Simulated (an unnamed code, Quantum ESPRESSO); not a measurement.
# Evanescent states of MgF2, fluorite type, lattice constant set to 4.636 Å, part 2 of 4

Aim: how fast states decay in the gap of MgF2, fluorite type, lattice constant set to 4.636 Å.

Quantum ESPRESSO 7.5; plane-wave DFT, LDA, GBRV ultrasoft pseudopotentials; cross-check by the unnamed code with PAW datasets.

So far. Step 2 (Self-consistent run): The run needed 8 iterations to bring the estimated error under 1e-09 Ry.

The structure was built from a prototype and need not be the compound's stable phase.

### 3. Complex band structure

Level of this step: complex band structure by pwcond; plane-wave DFT, LDA, GBRV ultrasoft pseudopotentials (Quantum ESPRESSO).

ikind = 0 solves one period of the crystal for all kz, real and complex, at each energy and k across. ewind and epsproj trim the two-dimensional plane-wave basis; nz1 sets the subslabs.

File cbs.in:

```
&inputcond
  outdir = './out'
  prefixl = 'scf'
  band_file = 'cbs'
  ikind = 0
  ewind = 4.0
  epsproj = 1e-05
  nz1 = 7
  energy0 = 8.96
  denergy = -0.28
/
4
  0.00000000 0.00000000 1.00000000
  0.50000000 0.00000000 1.00000000
  0.50000000 0.50000000 1.00000000
  0.25000000 0.00000000 1.00000000
40
```

Run with:

```sh
$ OMP_NUM_THREADS=1 mpirun -n 2 pwcond.x -in cbs.in > cbs.out
```

The program printed:

```text
[banner, memory and clock lines left out]
Program PWCOND v.7.5 starts

          URL

     ./out/scf.save/

     IMPORTANT: XC functional enforced from input :
     Exchange-correlation= PZ
                           (   1   1   0   0   0   0   0)
     Any further DFT definition will be discarded
     Please, verify this is what you really want

     Reading collected, re-writing distributed wavefunctions

===== INPUT FILE containing the left lead =====

     GEOMETRY:

     lattice parameter (alat)  =       6.1948  a.u.
     the volume                =     336.1994 (a.u.)^3
     the cross section         =      38.3755 (a.u.)^2
     l of the unit cell        =       1.4142 (alat)
     number of atoms/cell      =            6
     number of atomic types    =            2

     crystal axes: (cart. coord. in units of alat)
               a(1) = (  1.0000  0.0000  0.0000 )
               a(2) = (  0.0000  1.0000  0.0000 )
               a(3) = (  0.0000  0.0000  1.4142 )

   Cartesian axes

     site n.     atom                  positions (alat units)
          1        Mg     tau(  1)=(  0.0000  0.0000  1.4142  )
          2        F      tau(  2)=(  0.5000  0.0000  0.3536  )
          3        F      tau(  3)=(  0.0000  0.5000  0.3536  )
          4        Mg     tau(  4)=(  0.5000  0.5000  0.7071  )
          5        F      tau(  5)=(  0.5000  0.0000  1.0607  )
          6        F      tau(  6)=(  0.0000  0.5000  1.0607  )

     nr1s                      =           25
     nr2s                      =           25
     nr3s                      =           36
     nr1sx                     =           25
     nr2sx                     =           25
     nr3sx                     =           36
     nr1                       =           27
     nr2                       =           27
     nr3                       =           40
     nr1x                      =           27
     nr2x                      =           27
     nr3x                      =           40

 _______________________________
  Radii of nonlocal spheres:

     type       ibeta     ang. mom.          radius (alat units)
       Mg         1         0                    0.2445
       Mg         2         0                    0.2445
       Mg         3         0                    0.2445
       Mg         4         1                    0.2445
       Mg         5         1                    0.2445
       Mg         6         2                    0.2445
       Mg         7         2                    0.2445
       F          1         0                    0.2279
       F          2         0                    0.2279
       F          3         1                    0.2279
       F          4         1                    0.2279
----- General information -----

----- Complex band structure calculation -----

     nrx                       =           25
     nry                       =           25
     nz1                       =            7

     energy0               =         9.0E+00
     denergy               =        -2.8E-01
     nenergy               =         40
     ecut2d                =         4.0E+01
     ewind                 =         4.0E+00
     epsproj               =         1.0E-05

     number of k_|| points=    4
                       cryst. coord.
        k(    1) = (   0.0000000   0.0000000), wk =   0.2500000
        k(    2) = (   0.5000000   0.0000000), wk =   0.2500000
        k(    3) = (   0.5000000   0.5000000), wk =   0.2500000
        k(    4) = (   0.2500000   0.0000000), wk =   0.2500000
----- Information about left lead -----

     nocros                   =           19
     noins                    =           51
     norb                     =           89
     norbf                    =           89
     nrz                      =           36

      iorb      type   ibeta   ang. mom.   m       position (alat)
        1        1       1        0        1   taunew(   1)=(  0.0000  0.0000  0.0000)
        2        1       2        0        1   taunew(   2)=(  0.0000  0.0000  0.0000)
        3        1       3        0        1   taunew(   3)=(  0.0000  0.0000  0.0000)
        4        1       4        1        1   taunew(   4)=(  0.0000  0.0000  0.0000)
        5        1       4        1        2   taunew(   5)=(  0.0000  0.0000  0.0000)
        6        1       4        1        3   taunew(   6)=(  0.0000  0.0000  0.0000)
        7        1       5        1        1   taunew(   7)=(  0.0000  0.0000  0.0000)
        8        1       5        1        2   taunew(   8)=(  0.0000  0.0000  0.0000)
        9        1       5        1        3   taunew(   9)=(  0.0000  0.0000  0.0000)
       10        1       6        2        1   taunew(  10)=(  0.0000  0.0000  0.0000)
       11        1       6        2        2   taunew(  11)=(  0.0000  0.0000  0.0000)
       12        1       6        2        3   taunew(  12)=(  0.0000  0.0000  0.0000)
       13        1       6        2        4   taunew(  13)=(  0.0000  0.0000  0.0000)
       14        1       6        2        5   taunew(  14)=(  0.0000  0.0000  0.0000)
       15        1       7        2        1   taunew(  15)=(  0.0000  0.0000  0.0000)
       16        1       7        2        2   taunew(  16)=(  0.0000  0.0000  0.0000)
       17        1       7        2        3   taunew(  17)=(  0.0000  0.0000  0.0000)
       18        1       7        2        4   taunew(  18)=(  0.0000  0.0000  0.0000)
       19        1       7        2        5   taunew(  19)=(  0.0000  0.0000  0.0000)
       20        2       1        0        1   taunew(  20)=(  0.5000  0.0000  0.3536)
       21        2       2        0        1   taunew(  21)=(  0.5000  0.0000  0.3536)
       22        2       3        1        1   taunew(  22)=(  0.5000  0.0000  0.3536)
       23        2       3        1        2   taunew(  23)=(  0.5000  0.0000  0.3536)
       24        2       3        1        3   taunew(  24)=(  0.5000  0.0000  0.3536)
       25        2       4        1        1   taunew(  25)=(  0.5000  0.0000  0.3536)
       26        2       4        1        2   taunew(  26)=(  0.5000  0.0000  0.3536)
       27        2       4        1        3   taunew(  27)=(  0.5000  0.0000  0.3536)
       28        2       1        0        1   taunew(  28)=(  0.0000  0.5000  0.3536)
       29        2       2        0        1   taunew(  29)=(  0.0000  0.5000  0.3536)
       30        2       3        1        1   taunew(  30)=(  0.0000  0.5000  0.3536)
       31        2       3        1        2   taunew(  31)=(  0.0000  0.5000  0.3536)
       32        2       3        1        3   taunew(  32)=(  0.0000  0.5000  0.3536)
       33        2       4        1        1   taunew(  33)=(  0.0000  0.5000  0.3536)
       34        2       4        1        2   taunew(  34)=(  0.0000  0.5000  0.3536)
       35        2       4        1        3   taunew(  35)=(  0.0000  0.5000  0.3536)
       36        1       1        0        1   taunew(  36)=(  0.5000  0.5000  0.7071)
       37        1       2        0        1   taunew(  37)=(  0.5000  0.5000  0.7071)
       38        1       3        0        1   taunew(  38)=(  0.5000  0.5000  0.7071)
       39        1       4        1        1   taunew(  39)=(  0.5000  0.5000  0.7071)
       40        1       4        1        2   taunew(  40)=(  0.5000  0.5000  0.7071)
       41        1       4        1        3   taunew(  41)=(  0.5000  0.5000  0.7071)
       42        1       5        1        1   taunew(  42)=(  0.5000  0.5000  0.7071)
       43        1       5        1        2   taunew(  43)=(  0.5000  0.5000  0.7071)
       44        1       5        1        3   taunew(  44)=(  0.5000  0.5000  0.7071)
       45        1       6        2        1   taunew(  45)=(  0.5000  0.5000  0.7071)
       46        1       6        2        2   taunew(  46)=(  0.5000  0.5000  0.7071)
       47        1       6        2        3   taunew(  47)=(  0.5000  0.5000  0.7071)
       48        1       6        2        4   taunew(  48)=(  0.5000  0.5000  0.7071)
       49        1       6        2        5   taunew(  49)=(  0.5000  0.5000  0.7071)
       50        1       7        2        1   taunew(  50)=(  0.5000  0.5000  0.7071)
       51        1       7        2        2   taunew(  51)=(  0.5000  0.5000  0.7071)
       52        1       7        2        3   taunew(  52)=(  0.5000  0.5000  0.7071)
       53        1       7        2        4   taunew(  53)=(  0.5000  0.5000  0.7071)
       54        1       7        2        5   taunew(  54)=(  0.5000  0.5000  0.7071)
       55        2       1        0        1   taunew(  55)=(  0.5000  0.0000  1.0607)
       56        2       2        0        1   taunew(  56)=(  0.5000  0.0000  1.0607)
       57        2       3        1        1   taunew(  57)=(  0.5000  0.0000  1.0607)
       58        2       3        1        2   taunew(  58)=(  0.5000  0.0000  1.0607)
       59        2       3        1        3   taunew(  59)=(  0.5000  0.0000  1.0607)
       60        2       4        1        1   taunew(  60)=(  0.5000  0.0000  1.0607)
       61        2       4        1        2   taunew(  61)=(  0.5000  0.0000  1.0607)
       62        2       4        1        3   taunew(  62)=(  0.5000  0.0000  1.0607)
       63        2       1        0        1   taunew(  63)=(  0.0000  0.5000  1.0607)
       64        2       2        0        1   taunew(  64)=(  0.0000  0.5000  1.0607)
       65        2       3        1        1   taunew(  65)=(  0.0000  0.5000  1.0607)
       66        2       3        1        2   taunew(  66)=(  0.0000  0.5000  1.0607)
       67        2       3        1        3   taunew(  67)=(  0.0000  0.5000  1.0607)
       68        2       4        1        1   taunew(  68)=(  0.0000  0.5000  1.0607)
       69        2       4        1        2   taunew(  69)=(  0.0000  0.5000  1.0607)
       70        2       4        1        3   taunew(  70)=(  0.0000  0.5000  1.0607)
       71        1       1        0        1   taunew(  71)=(  0.0000  0.0000  1.4142)
       72        1       2        0        1   taunew(  72)=(  0.0000  0.0000  1.4142)
       73        1       3        0        1   taunew(  73)=(  0.0000  0.0000  1.4142)
       74        1       4        1        1   taunew(  74)=(  0.0000  0.0000  1.4142)
       75        1       4        1        2   taunew(  75)=(  0.0000  0.0000  1.4142)
       76        1       4        1        3   taunew(  76)=(  0.0000  0.0000  1.4142)
       77        1       5        1        1   taunew(  77)=(  0.0000  0.0000  1.4142)
       78        1       5        1        2   taunew(  78)=(  0.0000  0.0000  1.4142)
       79        1       5        1        3   taunew(  79)=(  0.0000  0.0000  1.4142)
       80        1       6        2        1   taunew(  80)=(  0.0000  0.0000  1.4142)
       81        1       6        2        2   taunew(  81)=(  0.0000  0.0000  1.4142)
       82        1       6        2        3   taunew(  82)=(  0.0000  0.0000  1.4142)
       83        1       6        2        4   taunew(  83)=(  0.0000  0.0000  1.4142)
       84        1       6        2        5   taunew(  84)=(  0.0000  0.0000  1.4142)
       85        1       7        2        1   taunew(  85)=(  0.0000  0.0000  1.4142)
       86        1       7        2        2   taunew(  86)=(  0.0000  0.0000  1.4142)
       87        1       7        2        3   taunew(  87)=(  0.0000  0.0000  1.4142)
       88        1       7        2        4   taunew(  88)=(  0.0000  0.0000  1.4142)
       89        1       7        2        5   taunew(  89)=(  0.0000  0.0000  1.4142)
 ngper, shell number =          121          20
 ngper, n2d =          121         100
---  E-Ef =    8.9600000  k =    0.0000000   0.0000000
---  ie =          1  ik =          1
 Nchannels of the left tip =            1
 Right moving states:
   k1(2pi/a)   k2(2pi/a)   E-Ef (eV)
   0.3744317   0.0000000   8.9600000
 Left moving states:
   k1(2pi/a)   k2(2pi/a)   E-Ef (eV)
  -0.3744318   0.0000000   8.9600000

---  E-Ef =    8.6800000  k =    0.0000000   0.0000000
---  ie =          2  ik =          1
 Nchannels of the left tip =            1
 Right moving states:
   k1(2pi/a)   k2(2pi/a)   E-Ef (eV)
   0.3298416   0.0000000   8.6800000
 Left moving states:
   k1(2pi/a)   k2(2pi/a)   E-Ef (eV)
  -0.3298417  -0.0000000   8.6800000
[... further energies and points left out ...]
---  E-Ef =   -1.6800000  k =    0.2500000   0.0000000
---  ie =         39  ik =          4
 Nchannels of the left tip =            1
 Right moving states:
   k1(2pi/a)   k2(2pi/a)   E-Ef (eV)
  -0.4239977  -0.0000000  -1.6800000
 Left moving states:
   k1(2pi/a)   k2(2pi/a)   E-Ef (eV)
   0.4239977   0.0000000  -1.6800000

---  E-Ef =   -1.9600000  k =    0.2500000   0.0000000
---  ie =         40  ik =          4
 Nchannels of the left tip =            2
 Right moving states:
   k1(2pi/a)   k2(2pi/a)   E-Ef (eV)
  -0.2333947  -0.0000000  -1.9600000
  -0.4723236  -0.0000000  -1.9600000
 Left moving states:
   k1(2pi/a)   k2(2pi/a)   E-Ef (eV)
   0.2333945  -0.0000000  -1.9600000
   0.4723236   0.0000000  -1.9600000

Note: The following floating-point exceptions are signalling: IEEE_UNDERFLOW_FLAG
Note: The following floating-point exceptions are signalling: IEEE_UNDERFLOW_FLAG
```

Numbers from this step:

* peak of the smallest κ at the zone centre: 0.483 Å⁻¹
* energy of the peak at the zone centre: 3.64 eV
* peak of the smallest κ at (1/4, 0): 0.554 Å⁻¹

K across = (0, 0) in the cell's reciprocal vectors; values within 0.0025 1/Å of each other count once, columns are sorted by size at each energy, a dash where no further value was kept. Im kz of the slowest decaying states against energy, zero at the highest filled level of the SCF mesh:

```
energy (eV)  decay 1 (Å⁻¹)  decay 2 (Å⁻¹)  decay 3 (Å⁻¹)
      -1.96          0.855           1.19           1.20
      -1.40          0.844          0.848          0.999
      -0.84          0.056           1.01           1.68
      -0.28          0.241          0.551          0.564
       0.00          0.287          0.794          0.801
       0.56          0.307          0.353           1.04
       1.12            0.4          0.421           1.09
       1.68          0.435            0.5           1.10
       2.24          0.458           0.56           1.11
       2.80          0.474          0.608           1.11
       3.36          0.482          0.648           1.11
       3.64          0.483          0.665           1.11
       4.20          0.478          0.695           1.10
       4.76          0.465           0.72           1.09
       5.32           0.44          0.741           1.08
       5.88          0.402          0.759           1.07
       6.44          0.343          0.773           1.05
       7.00          0.246          0.785           1.03
       7.28          0.164           0.79           1.03
       7.84          0.798          0.981           1.00
       8.40          0.803          0.909           0.98
       8.96          0.807          0.829          0.954
```

K across = (0, 0) in the cell's reciprocal vectors. Re kz of states that move upwards against energy, zero at the highest filled level of the SCF mesh:

```
energy (eV)  channel 1 (Å⁻¹)  channel 2 (Å⁻¹)  channel 3 (Å⁻¹)
      -1.96           -0.367            0.662                -
      -1.40           -0.557           -0.246                -
      -0.84           -0.413            0.205            0.249
      -0.28           -0.230                -                -
       0.00          -0.0170                -                -
       0.56                -                -                -
       1.12                -                -                -
       1.68                -                -                -
       2.24                -                -                -
       2.80                -                -                -
       3.36                -                -                -
       3.64                -                -                -
       4.20                -                -                -
       4.76                -                -                -
       5.32                -                -                -
       5.88                -                -                -
       6.44                -                -                -
       7.00                -                -                -
       7.28                -                -                -
       7.84            0.228                -                -
       8.40            0.383                -                -
       8.96            0.507                -                -
```

K across = (1/2, 0) in the cell's reciprocal vectors; values within 0.0025 1/Å of each other count once, columns are sorted by size at each energy, a dash where no further value was kept. Table of Im kz of the slowest decaying states by energy, zero at the highest filled level of the SCF mesh:

```
energy (eV)  decay 1 (Å⁻¹)  decay 2 (Å⁻¹)  decay 3 (Å⁻¹)
      -1.96          0.432          0.478              -
      -1.68          0.594          0.624              -
      -1.40          0.678          0.743           2.16
      -1.12          0.742          0.829           2.14
      -0.84          0.795          0.895           2.12
      -0.56          0.838          0.948           2.11
      -0.28          0.165          0.875          0.992
       0.00          0.257          0.907           1.03
       0.28          0.319          0.934           1.06
       0.56          0.368          0.957           1.09
       1.12          0.443          0.996           1.13
       1.40          0.473           1.01           1.15
       1.68          0.499           1.02           1.16
       1.96          0.522           1.04           1.17
       2.24          0.543           1.05           1.18
       2.52          0.562           1.06           1.19
       2.80          0.578           1.06           1.20
       3.08          0.593           1.07           1.21
       3.36          0.606           1.08           1.21
       3.64          0.618           1.08           1.22
       3.92          0.629           1.08           1.22
       4.20          0.638           1.08           1.22
       4.48          0.646           1.09           1.23
       4.76          0.653           1.09           1.23
       5.04          0.659           1.09           1.23
       5.32          0.664           1.09           1.23
       5.60          0.668           1.08           1.23
       5.88          0.671           1.08           1.22
       6.44          0.674           1.07           1.22
       6.72          0.673           1.07           1.21
       7.00          0.672           1.06           1.21
       7.28          0.669           1.06           1.21
       7.56          0.665           1.05            1.2
       7.84           0.66           1.04           1.19
       8.12          0.652           1.04           1.19
       8.40          0.643           1.03              -
       8.68          0.632           1.02           1.17
       8.96          0.619           1.01           1.17
```

K across = (1/2, 1/2) in the cell's reciprocal vectors; values within 0.0025 1/Å of each other count once, columns are sorted by size at each energy, a dash where no further value was kept. The Im kz of the slowest decaying states by energy, zero at the highest filled level of the SCF mesh:

```
energy (eV)  decay 1 (Å⁻¹)  decay 2 (Å⁻¹)  decay 3 (Å⁻¹)
      -1.96          0.758           1.22           2.32
      -1.68           0.78           1.13              -
      -1.12          0.816          0.893           2.29
      -0.84          0.706           0.83           2.27
      -0.56          0.355          0.358          0.842
       0.00          0.266          0.861           2.23
       0.28          0.329          0.598          0.868
       0.56          0.379          0.788          0.874
       1.12          0.454          0.882           1.00
       1.40          0.485          0.885           1.07
       1.68          0.511          0.886           1.13
       2.24          0.556          0.885           1.22
       2.52          0.575          0.884           1.25
       2.80          0.592          0.881           1.28
       3.36           0.62          0.874           1.33
       3.64          0.633          0.869           1.35
       4.20          0.653          0.857           1.39
       4.48          0.662          0.849           1.40
       4.76          0.669          0.841           1.42
       5.32          0.681          0.822           1.44
       5.60          0.686          0.812           1.45
       5.88          0.689            0.8           1.46
       6.44          0.694          0.774           1.47
       6.72          0.695           0.76           1.48
       7.00          0.695          0.744           1.48
       7.56          0.693           0.71           1.49
       7.84           0.69           1.49           1.80
       8.12           0.67          0.687           1.49
       8.68          0.623          0.677           1.50
       8.96          0.597          0.671           1.50
```

(Part 2 of 4 ends here.)

[Logs are printed without paths, hosts, clocks, repeated set-up lines and the standing remarks that a program may print on its own settings, such as how far it seeks lower states.]

[Hosts, paths, dates, database ids (printed as entryN), source tags and the programs' standing remarks are cut or masked in the printed files.]

[Maps of the electrostatic potential energy from the unnamed code leave out the sawtooth potential of an applied field or a dipole correction, so their vacuum need not be flat; planar profiles and work functions include it.]
